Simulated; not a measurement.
# Converging the field response of a ZnF2 (110) film

Which settings does the induced dipole of a ZnF2 (110) film need, and which can be cut?

Method: plane-wave DFT, PBE, built-in PAW, in the first sound run; inputs show where later runs differ.

### 1. Set-up

The cell holds 18 atoms: 12 F and 6 Zn. Cell: a = 3.134 Å, b = 6.652 Å, c = 27.274 Å, α = 90.0°, β = 90.0°, γ = 90.0°. It derives from ZnF2 (rutile ZnF2). Vacuum lies along c.

### 2. Single point, setting first choice

The first choice: the default cutoff of 420 eV, a 8×4×1 mesh, 18 Å of vacuum, 0.1 V/Å and a tight threshold. Each later run changes one input against this one; other functionals and files bring their own cutoffs.

Contents of input.yaml:

```yaml
crystal:
  lattice:
    - [3.134, 0.0, 0.0]
    - [0.0, 6.6524606, 0.0]
    - [0.0, 0.0, 27.2735300728]
  atoms:
    - { symbol: F, position: [0.0, 0.5, 0.3299902864] }
    - { symbol: Zn, position: [0.0, 0.0, 0.3780418123] }
    - { symbol: Zn, position: [0.5, 0.5, 0.3780418123] }
    - { symbol: F, position: [0.5, 0.803, 0.3780418123] }
    - { symbol: F, position: [0.5, 0.197, 0.3780418123] }
    - { symbol: F, position: [0.0, 0.5, 0.4260933383] }
    - { symbol: F, position: [0.0, 0.0, 0.4519484741] }
    - { symbol: Zn, position: [0.0, 0.5, 0.5] }
    - { symbol: Zn, position: [0.5, 0.0, 0.5] }
    - { symbol: F, position: [0.5, 0.303, 0.5] }
    - { symbol: F, position: [0.5, 0.697, 0.5] }
    - { symbol: F, position: [0.0, 0.0, 0.5480515259] }
    - { symbol: F, position: [0.0, 0.5, 0.5739066617] }
    - { symbol: Zn, position: [0.0, 0.0, 0.6219581877] }
    - { symbol: Zn, position: [0.5, 0.5, 0.6219581877] }
    - { symbol: F, position: [0.5, 0.803, 0.6219581877] }
    - { symbol: F, position: [0.5, 0.197, 0.6219581877] }
    - { symbol: F, position: [0.0, 0.5, 0.6700097136] }
kpoints:
  mp_grid: { grid: [8, 4, 1] }
hamiltonian:
  xc: pbe
scf:
  occupations: { method: fixed }
  convergence: { dr2_threshold: 1.0e-10 }
efield:
  axis: 3
  dipole_correction: true
  ramp_position: 0.97
  ramp_width: 0.06
  amplitude: 0.1
output:
  write_potential: true
  write_density: true
  volumetric_format: npy
```

Started as:

```console
$ dft run input.yaml --threads 4 --pin off --max-ram 6144MiB --backend cpu --events-out ev --progress --plain --runs-dir out
```

Numbers of over 12 decimals in the logs are rounded to 6 here.

The log of the run:

```text
Engine: dft, x86_64-unknown-linux-gnu
Pseudopotentials: kind: paw
Pseudopotential: F, paw, valence charge 7, recommended cutoff 420 eV (normal), F.paw
Pseudopotential: Zn, paw, valence charge 12, recommended cutoff 420 eV (normal), Zn.paw
Functional definition: PBE
  parameter kappa = 0.804
  parameter beta = 0.066725
  exchange = pbe_x(kappa = kappa, mu = beta*pi^2/3)
  correlation = pbe_c(beta = beta)
Crystal: 18 atoms, lattice volume = 568.621 Å³
Basis set: ecut = 420 eV, 11135 PW (Γ)
Bands: 96, of which v1, the nominal top of the filled ones, is band 78 counted from 1 (77 counted from 0)
Symmetry: 4 space group operations
k-points: 15 of 32
Non-local potential: F, projectors of the file, l = 0: 2, l = 1: 2, l = 2: 1
Non-local potential: Zn, projectors of the file, l = 0: 2, l = 1: 2, l = 2: 3, l = 3: 1
PAW form: soft (Blöchl's): semilocal exchange-correlation on the pseudo side does not see the compensation charge
PAW one-centre angular grid: F, 110 points (default); XC on 64 Gauss nodes
PAW one-centre angular grid: Zn, 590 points (default); XC on 64 Gauss nodes
Initial density: superposition of atomic densities (neutral atoms: chi_scale 0, normalization atom, screened)
Initial wavefunctions: pseudopotential atomic-orbital guess
Functional: x = pbe(κ = 0.804, μ = 0.219515), c = pbe(β = 0.066725)
SCF iter   1: F=—  HF=-29630.167468 eV  |F-HF|=—  |Δ(HF+E_count)|=         —  Δρ=7.51e-2  dr2=2.90e1  ethr=3.10e-3  p=0.112 e·Å  D=3.56e-2 V/Å  ΔV_dip=-0.97 eV  dr2_dipole=1.64e-3  V_vac-E_F(+/−)=9.47/8.01 eV  ⟨swp⟩=5.1  Hψ=5016  notcnv=0  defer=240
efield: sawtooth ramp at fractional position 0.9700 (set: `efield.ramp_position`, or a place that a band, a saddle search or an elastic batch's reference lends), width 0.0600; the density the first Hamiltonian is built on has a dipole p = 0.112 e·Å; the dipole correction subtracts the counter field D = 3.56e-2 V/Å, which shifts the + side's vacuum level by -0.97 eV against the − side's; the planar-averaged density in the ramp window peaks in size at 6.5e-6 e/Å³
preconditioner: auto → Resta (q_TF=auto, 2.199 Å⁻¹)  ε∞=2.6  [insulator: Δε(μ)=3.821 eV  Ē_g=15.333 eV  n_scr=84 (ndim 8)  ℏωp=19.4 eV  f_vac=0.612  ε∞_Penn≈2.6  vacuum switching on, ρ_ref=1.7e-2 e/Å³]
SCF iter   2: F=—  HF=-29621.465905 eV  |F-HF|=—  |Δ(HF+E_count)|=    8.70e0  Δρ=3.37e-2  dr2=2.20e0  ethr=3.10e-3  p=0.089 e·Å  D=2.83e-2 V/Å  ΔV_dip=-0.77 eV  dr2_dipole=2.27e-4  V_vac-E_F(+/−)=8.58/6.92 eV  ⟨swp⟩=3.4  Hψ=3373  notcnv=0  defer=240  κ⁻¹=1.0e0(r=1)
SCF iter   3: F=—  HF=-29620.972138 eV  |F-HF|=—  |Δ(HF+E_count)|=   4.94e-1  Δρ=1.26e-2  dr2=5.81e-1  ethr=1.41e-3  p=0.081 e·Å  D=2.59e-2 V/Å  ΔV_dip=-0.71 eV  dr2_dipole=8.13e-5  V_vac-E_F(+/−)=8.79/7.06 eV  ⟨swp⟩=2.1  Hψ=2714  notcnv=0  defer=240  κ⁻¹=1.6e-2(r=2)
SCF iter   4: F=—  HF=-29620.875849 eV  |F-HF|=—  |Δ(HF+E_count)|=   9.63e-2  Δρ=3.84e-3  dr2=4.25e-2  ethr=3.73e-4  p=0.071 e·Å  D=2.27e-2 V/Å  ΔV_dip=-0.62 eV  dr2_dipole=1.62e-6  V_vac-E_F(+/−)=8.69/6.87 eV  ⟨swp⟩=3.0  Hψ=2344  notcnv=0  defer=240  κ⁻¹=2.8e-3(r=3)
SCF iter   5: F=—  HF=-29620.868303 eV  |F-HF|=—  |Δ(HF+E_count)|=   7.55e-3  Δρ=1.28e-3  dr2=5.29e-3  ethr=2.72e-5  p=0.071 e·Å  D=2.27e-2 V/Å  ΔV_dip=-0.62 eV  dr2_dipole=7.41e-7  V_vac-E_F(+/−)=8.67/6.86 eV  ⟨swp⟩=2.0  Hψ=2617  notcnv=0  defer=240  κ⁻¹=4.8e-5(r=4)
SCF iter   6: F=—  HF=-29620.869482 eV  |F-HF|=—  |Δ(HF+E_count)|=   1.18e-3  Δρ=2.32e-4  dr2=1.84e-4  ethr=3.39e-6  p=0.072 e·Å  D=2.30e-2 V/Å  ΔV_dip=-0.63 eV  dr2_dipole=3.48e-9  V_vac-E_F(+/−)=8.64/6.84 eV  ⟨swp⟩=2.0  Hψ=2275  notcnv=0  defer=240  κ⁻¹=1.4e-5(r=5)
SCF iter   7: F=—  HF=-29620.869561 eV  |F-HF|=—  |Δ(HF+E_count)|=   7.81e-5  Δρ=7.72e-5  dr2=2.05e-5  ethr=1.18e-7  p=0.072 e·Å  D=2.30e-2 V/Å  ΔV_dip=-0.63 eV  dr2_dipole=1.38e-8  V_vac-E_F(+/−)=8.64/6.83 eV  ⟨swp⟩=2.0  Hψ=2418  notcnv=0  defer=240  κ⁻¹=7.4e-7(r=6)
SCF iter   8: F=—  HF=-29620.869586 eV  |F-HF|=—  |Δ(HF+E_count)|=   2.53e-5  Δρ=4.94e-5  dr2=5.36e-6  ethr=1.31e-8  p=0.072 e·Å  D=2.30e-2 V/Å  ΔV_dip=-0.63 eV  dr2_dipole=7.65e-10  V_vac-E_F(+/−)=8.63/6.83 eV  ⟨swp⟩=2.0  Hψ=2270  notcnv=0  defer=218  κ⁻¹=1.5e-7(r=7)
SCF iter   9: F=—  HF=-29620.869774 eV  |F-HF|=—  |Δ(HF+E_count)|=   1.88e-4  Δρ=1.74e-5  dr2=1.12e-6  ethr=3.44e-9  p=0.072 e·Å  D=2.30e-2 V/Å  ΔV_dip=-0.63 eV  dr2_dipole=1.45e-10  V_vac-E_F(+/−)=8.63/6.83 eV  ⟨swp⟩=2.0  Hψ=2315  notcnv=0  defer=213  κ⁻¹=4.7e-8(r=8)
SCF iter  10: F=—  HF=-29620.869775 eV  |F-HF|=—  |Δ(HF+E_count)|=   4.85e-7  Δρ=1.07e-5  dr2=3.76e-7  ethr=7.21e-10  p=0.072 e·Å  D=2.30e-2 V/Å  ΔV_dip=-0.63 eV  dr2_dipole=1.42e-11  V_vac-E_F(+/−)=8.63/6.83 eV  ⟨swp⟩=2.0  Hψ=2260  notcnv=0  defer=213  κ⁻¹=4.8e-8(r=8)
SCF iter  11: F=—  HF=-29620.869774 eV  |F-HF|=—  |Δ(HF+E_count)|=   6.80e-8  Δρ=1.20e-6  dr2=3.13e-9  ethr=2.41e-10  p=0.072 e·Å  D=2.30e-2 V/Å  ΔV_dip=-0.63 eV  dr2_dipole=2.21e-15  V_vac-E_F(+/−)=8.63/6.83 eV  ⟨swp⟩=2.0  Hψ=2245  notcnv=0  defer=213  κ⁻¹=3.9e-8(r=8)
SCF iter  12: F=—  HF=-29620.869774 eV  |F-HF|=—  |Δ(HF+E_count)|=   5.95e-9  Δρ=1.05e-6  dr2=2.58e-9  ethr=2.01e-12  p=0.072 e·Å  D=2.30e-2 V/Å  ΔV_dip=-0.63 eV  dr2_dipole=5.18e-13  V_vac-E_F(+/−)=8.63/6.83 eV  ⟨swp⟩=3.2  Hψ=2672  notcnv=0  defer=213  κ⁻¹=3.2e-8(r=8)
SCF iter  13: F=—  HF=-29620.869774 eV  |F-HF|=—  |Δ(HF+E_count)|=   1.56e-9  Δρ=3.72e-7  dr2=3.94e-10  ethr=1.65e-12  p=0.072 e·Å  D=2.30e-2 V/Å  ΔV_dip=-0.63 eV  dr2_dipole=1.51e-15  V_vac-E_F(+/−)=8.63/6.83 eV  ⟨swp⟩=2.2  Hψ=2035  notcnv=0  defer=213  κ⁻¹=7.7e-8(r=8)
SCF iter  14: F=-29620.869774 eV  HF=-29620.869774 eV  |F-HF|=4.37e-11  |Δ(HF+E_count)|=  2.22e-10  Δρ=9.38e-8  dr2=2.44e-11  ethr=1.00e-12  p=0.072 e·Å  D=2.30e-2 V/Å  ΔV_dip=-0.63 eV  dr2_dipole=5.60e-15  V_vac-E_F(+/−)=8.63/6.83 eV  ⟨swp⟩=17.7  Hψ=7373  notcnv=0
SCF 1 converged in 14 iterations: F = -29620.869774 eV  dr2 = 2.44e-11
  greatest PAW one-centre occupation: 0.995 electrons in one spin orbital (limit 2), on the Zn atom at site 13 (counted from 0), in its partial waves of l = 2
WARN: The output density's exchange-correlation potential varies sharply where the density is thin. Do not read a vacuum level from v_tot or v_xc, or from such a field of the output density. On a cell that repeats whose density bears no net charge and no dipole along the vacuum's axis use v_es (v_loc + v_h of the components); under efield.dipole_correction with no amplitude use v_es + v_field, which holds any externa [...]
SCF converged after 14 iterations
Stability not checked: this state was not tested for a lower state beside it, because the mixer in use, unlike msr1, does not test its closes by its own steps (another_mixer; see scf.mixing.algorithm and scf.lower_state_search)
Free energy (F): -29620.869774 eV
Harris-Foulkes:  -29620.869774 eV  (|F-HF|=4.37e-11)
Internal energy: -29620.869774 eV  (E = F + TS)
E sigma→0 (E₀):  -29620.869774 eV
Fermi energy:    -3.143723 eV
Dipole field:    D = 0.022976 V/Å  (p = 0.072200 e·Å, saw-weighted, corrected)
Work function:   not extracted (applied field tilts the vacuum); planar V_es + V_field profile in the machine report
Levels:          The Fermi level and band energies are counted from a zero that moves with the ramp; work functions are not
--- Per-component energies (eV) ---
  E_band       = -1519.869485
  E_kinetic    = 3258.985825
  E_local      = -215454.476255  (includes V_loc(G=0)·N_el)
  E_nonlocal   = 4628.747249
  E_hartree    = 105417.898905
  E_xc         = -1764.866113
  E_vxc        = -1519.319122  (∫ρ·V_xc dr)
  E_paw        = -13430.012467  (= ΣΔE_a)
  E_vpaw       = -3269.621758  (= ΣTr[D̂ρ^β])
  E_aug_tail   = 0.022447  (compensation charges beyond the density's cutoff)
  E_efield     = -0.006391  (sawtooth field / dipole correction)
  E_vefield    = -0.005561  (∫n·V_field dr)
  E_ewald      = 87722.837025
  E_smearing   = -0.000000  (= −TS)
  E_closure    = 0.000000  (closes the sum)
  Σ components = -29620.869774   (vs F -29620.869774, Δ=0.00e0)
--- Band table (eV; the first three rows and the last of 15) ---
  k-point 0: bands = [... 74 lower, -3.9708, -3.8616, -3.4529, -3.1466, -0.7287, -0.2249, 1.1649, 3.1178, ... 14 higher]
  k-point 1: bands = [... 74 lower, -3.9289, -3.8212, -3.4516, -3.1452, -0.4468, -0.0330, 1.2991, 2.5069, ... 14 higher]
  k-point 2: bands = [... 74 lower, -3.9133, -3.7601, -3.4503, -3.1437, -0.0861, 0.2343, 1.4360, 1.9531, ... 14 higher]
  k-point 14: bands = [... 74 lower, -3.8120, -3.8074, -3.7117, -3.4581, 2.0350, 2.3435, 4.4985, 4.5478, ... 14 higher]
```

Wall time 17 s (4 threads of Intel Xeon Platinum 8559C (Emerald Rapids), shared host); peak memory 1.8 GiB; 66 s of CPU time.

Numbers from this step:

* gap on the k-mesh: 2.415 eV
* dipole along the normal: 0.07220 e·Å
* equivalent conductor thickness p/(ε₀AE): 6.266 Å

Running mean over 3.326 Å of the planar mean, with the applied field; the ramp of the sawtooth is left out. Electron's electrostatic potential energy less the highest filled level against z:

```
z (Å)  electron's electrostatic potential energy less the highest filled level (eV)
    4                                                                          7.08
    5                                                                          7.18
    6                                                                          7.28
    7                                                                          7.14
    8                                                                          5.68
    9                                                                          1.11
   10                                                                         -1.11
   11                                                                         -1.62
   12                                                                         -1.61
   13                                                                         -1.54
   14                                                                         -1.50
   15                                                                         -1.48
   16                                                                         -1.44
   17                                                                         -1.15
   18                                                                         0.502
   19                                                                          5.26
   20                                                                          7.52
   21                                                                          8.14
   22                                                                          8.26
   23                                                                          8.36
   24                                                                          8.46
```

The dipole corresponds to a conductor 6.266 Å thick.

### 3. Single point, box 27.3 Å

input.yaml, as its differences from that of step 2:

```diff
@@ -37,2 +37,4 @@
   amplitude: 0.1
+basis:
+  ecutwfc: "250 eV"
 output:
```

The log of the run:

```text
Warning: basis.ecutwfc = 250 eV is below the records' recommended 420 eV, and the density's cutoff is lower with it unless basis.ecutrho_ratio is high enough to keep the records' density cutoff: compare with a run at a higher cutoff
[...]
k-point 0: bands = [... 74 lower, -4.2660, -4.0732, -3.7565, -3.4347, -0.9061, -0.3849, 1.0112, 2.9544, ... 14 higher]
  k-point 1: bands = [... 74 lower, -4.1890, -4.0559, -3.7588, -3.4357, -0.6175, -0.1878, 1.1341, 2.3596, ... 14 higher]
  k-point 2: bands = [... 74 lower, -4.0785, -4.0432, -3.7546, -3.4316, -0.2215, 0.1094, 1.2800, 1.8175, ... 14 higher]
  k-point 14: bands = [... 74 lower, -4.2262, -4.1651, -3.8656, -3.8230, 1.9117, 2.2265, 4.3782, 4.4241, ... 14 higher]
[key lines of the parts left out:]
SCF converged after 13 iterations
Free energy (F): -29581.582172 eV
Fermi energy:    -3.431625 eV
Dipole field:    D = 0.022492 V/Å  (p = 0.070680 e·Å, saw-weighted, corrected)
```

It took 7.5 s on 4 threads; peak memory 1.1 GiB; 29 s of CPU time.

The dipole corresponds to a conductor 6.134 Å thick, -2.11 % from the first choice, at 0.44 times its CPU time.

### 4. Run, box 27.3 Å

input.yaml, as its differences from that of step 3:

```diff
@@ -38,3 +38,3 @@
 basis:
-  ecutwfc: "250 eV"
+  ecutwfc: "330 eV"
 output:
```

The log of the run:

```text
[...]
Crystal: 18 atoms, lattice volume = 568.621 Å³
Basis set: ecut = 330 eV, 7739 PW (Γ)
Bands: 96, of which v1, the nominal top of the filled ones, is band 78 counted from 1 (77 counted from 0)
Symmetry: 4 space group operations
k-points: 15 of 32
[...]
k-point 0: bands = [... 74 lower, -3.9899, -3.8720, -3.4807, -3.1735, -0.7483, -0.2419, 1.1480, 3.0976, ... 14 higher]
  k-point 1: bands = [... 74 lower, -3.9449, -3.8392, -3.4823, -3.1749, -0.4650, -0.0497, 1.2812, 2.4875, ... 14 higher]
  k-point 2: bands = [... 74 lower, -3.9280, -3.7803, -3.4807, -3.1731, -0.1023, 0.2187, 1.4173, 1.9355, ... 14 higher]
  k-point 14: bands = [... 74 lower, -3.8361, -3.8356, -3.7230, -3.4810, 2.0232, 2.3326, 4.4821, 4.5316, ... 14 higher]
[key lines of the parts left out:]
SCF converged after 14 iterations
Free energy (F): -29617.888051 eV
Fermi energy:    -3.173118 eV
Dipole field:    D = 0.022936 V/Å  (p = 0.072074 e·Å, saw-weighted, corrected)
```

It took 11 s on 4 threads; peak memory 1.4 GiB; 44 s of CPU time.

The dipole corresponds to a conductor 6.255 Å thick, -0.17 % from the first choice, at 0.67 times its CPU time.

### 5. Run, box 27.3 Å (run 2)

input.yaml, as its differences from that of step 4:

```diff
@@ -38,3 +38,3 @@
 basis:
-  ecutwfc: "330 eV"
+  ecutwfc: "600 eV"
 output:
```

The log of the run:

```text
[...]
Crystal: 18 atoms, lattice volume = 568.621 Å³
Basis set: ecut = 600 eV, 18987 PW (Γ)
Bands: 96, of which v1, the nominal top of the filled ones, is band 78 counted from 1 (77 counted from 0)
Symmetry: 4 space group operations
k-points: 15 of 32
[...]
k-point 0: bands = [... 74 lower, -3.9717, -3.8617, -3.4542, -3.1478, -0.7276, -0.2238, 1.1660, 3.1186, ... 14 higher]
  k-point 1: bands = [... 74 lower, -3.9294, -3.8219, -3.4529, -3.1464, -0.4456, -0.0318, 1.3002, 2.5079, ... 14 higher]
  k-point 2: bands = [... 74 lower, -3.9135, -3.7612, -3.4516, -3.1450, -0.0849, 0.2356, 1.4370, 1.9544, ... 14 higher]
  k-point 14: bands = [... 74 lower, -3.8129, -3.8090, -3.7119, -3.4590, 2.0365, 2.3450, 4.5003, 4.5504, ... 14 higher]
[key lines of the parts left out:]
SCF converged after 14 iterations
Free energy (F): -29620.965839 eV
Fermi energy:    -3.144996 eV
Dipole field:    D = 0.022976 V/Å  (p = 0.072201 e·Å, saw-weighted, corrected)
```

Run time: 31 s. Hardware: 4 threads; peak memory 2.8 GiB.

The dipole corresponds to a conductor 6.266 Å thick, +0.00 % from the first choice, at 1.8 times its CPU time.

### 6. Single point, box 27.3 Å (run 2)

input.yaml, as its differences from that of step 5:

```diff
@@ -25,3 +25,3 @@
 kpoints:
-  mp_grid: { grid: [8, 4, 1] }
+  mp_grid: { grid: [1, 1, 1] }
 hamiltonian:
@@ -37,4 +37,2 @@
   amplitude: 0.1
-basis:
-  ecutwfc: "600 eV"
 output:
```

The log of the run:

```text
[...]
Crystal: 18 atoms, lattice volume = 568.621 Å³
Basis set: ecut = 420 eV, 11135 PW (Γ)
Bands: 96, of which v1, the nominal top of the filled ones, is band 78 counted from 1 (77 counted from 0)
Symmetry: 4 space group operations
k-points: 1
[...]
Internal energy: -29611.679717 eV  (E = F + TS)
E sigma→0 (E₀):  -29611.679717 eV
Fermi energy:    -3.046040 eV
Dipole field:    D = 0.025158 V/Å  (p = 0.079055 e·Å, saw-weighted, corrected)
Work function:   not extracted (applied field tilts the vacuum); planar V_es + V_field profile in the machine report
[...]
--- Band table (eV) ---
  k-point 0: bands = [... 74 lower, -3.9987, -3.7922, -3.3082, -3.0460, -0.6618, -0.1692, 1.2647, 3.1891, ... 14 higher]
[key lines of the parts left out:]
SCF converged after 14 iterations
Free energy (F): -29611.679717 eV
```

The job ended after 1.7 s (4 threads; peak memory 0.61 GiB).

The dipole corresponds to a conductor 6.861 Å thick, +9.49 % from the first choice, at 0.079 times its CPU time.

### 7. Run, box 27.3 Å (run 3)

input.yaml, as its differences from that of step 6:

```diff
@@ -25,3 +25,3 @@
 kpoints:
-  mp_grid: { grid: [1, 1, 1] }
+  mp_grid: { grid: [2, 1, 1] }
 hamiltonian:
```

The log of the run:

```text
[...]
Crystal: 18 atoms, lattice volume = 568.621 Å³
Basis set: ecut = 420 eV, 11135 PW (Γ)
Bands: 96, of which v1, the nominal top of the filled ones, is band 78 counted from 1 (77 counted from 0)
Symmetry: 4 space group operations
k-points: 2
[...]
Dipole field:    D = 0.023385 V/Å  (p = 0.073484 e·Å, saw-weighted, corrected)
Work function:   not extracted (applied field tilts the vacuum); planar V_es + V_field profile in the machine report
[...]
--- Band table (eV) ---
  k-point 0: bands = [... 74 lower, -3.9790, -3.8492, -3.4414, -3.1464, -0.6698, -0.1693, 1.2294, 3.1693, ... 14 higher]
  k-point 1: bands = [... 74 lower, -4.0407, -3.8185, -3.7032, -3.4710, 2.0777, 2.3798, 4.0593, 4.3934, ... 14 higher]
[key lines of the parts left out:]
SCF converged after 14 iterations
Free energy (F): -29620.344814 eV
Fermi energy:    -3.146419 eV
```

The job ended after 2.5 s (4 threads; peak memory 0.92 GiB; 8.6 s of CPU time).

The dipole corresponds to a conductor 6.378 Å thick, +1.78 % from the first choice, at 0.13 times its CPU time.

### 8. Run, box 27.3 Å (run 4)

input.yaml, as its differences from that of step 7:

```diff
@@ -25,3 +25,3 @@
 kpoints:
-  mp_grid: { grid: [2, 1, 1] }
+  mp_grid: { grid: [4, 2, 1] }
 hamiltonian:
```

The log of the run:

```text
[...]
Crystal: 18 atoms, lattice volume = 568.621 Å³
Basis set: ecut = 420 eV, 11135 PW (Γ)
Bands: 96, of which v1, the nominal top of the filled ones, is band 78 counted from 1 (77 counted from 0)
Symmetry: 4 space group operations
k-points: 6 of 8
[...]
k-point 0: bands = [... 74 lower, -3.9706, -3.8611, -3.4518, -3.1458, -0.7279, -0.2244, 1.1661, 3.1189, ... 14 higher]
  k-point 1: bands = [... 74 lower, -3.9128, -3.7600, -3.4491, -3.1429, -0.0854, 0.2348, 1.4374, 1.9545, ... 14 higher]
  k-point 2: bands = [... 74 lower, -4.1206, -3.8171, -3.7722, -3.5141, 0.6405, 0.9633, 2.1501, 3.7583, ... 14 higher]
  k-point 5: bands = [... 74 lower, -3.8113, -3.8070, -3.7112, -3.4575, 2.0356, 2.3439, 4.5003, 4.5494, ... 14 higher]
[key lines of the parts left out:]
SCF converged after 14 iterations
Free energy (F): -29620.866197 eV
Fermi energy:    -3.142892 eV
Dipole field:    D = 0.022986 V/Å  (p = 0.072231 e·Å, saw-weighted, corrected)
```

The job ended after 6 s (4 threads; peak memory 1.3 GiB).

The dipole corresponds to a conductor 6.269 Å thick, +0.04 % from the first choice, at 0.34 times its CPU time.

(Continued in part 2 of 3.)

[Logs are printed without paths, hosts, clocks, repeated set-up lines and the standing remarks that a program may print on its own settings, such as how far it seeks lower states.]

[Hosts, paths, dates, database ids (printed as entryN), source tags and the programs' standing remarks are cut or masked in the printed files.]

[Maps of the electrostatic potential energy from the program leave out the sawtooth potential of an applied field or a dipole correction, so their vacuum need not be flat; planar profiles and work functions include it.]
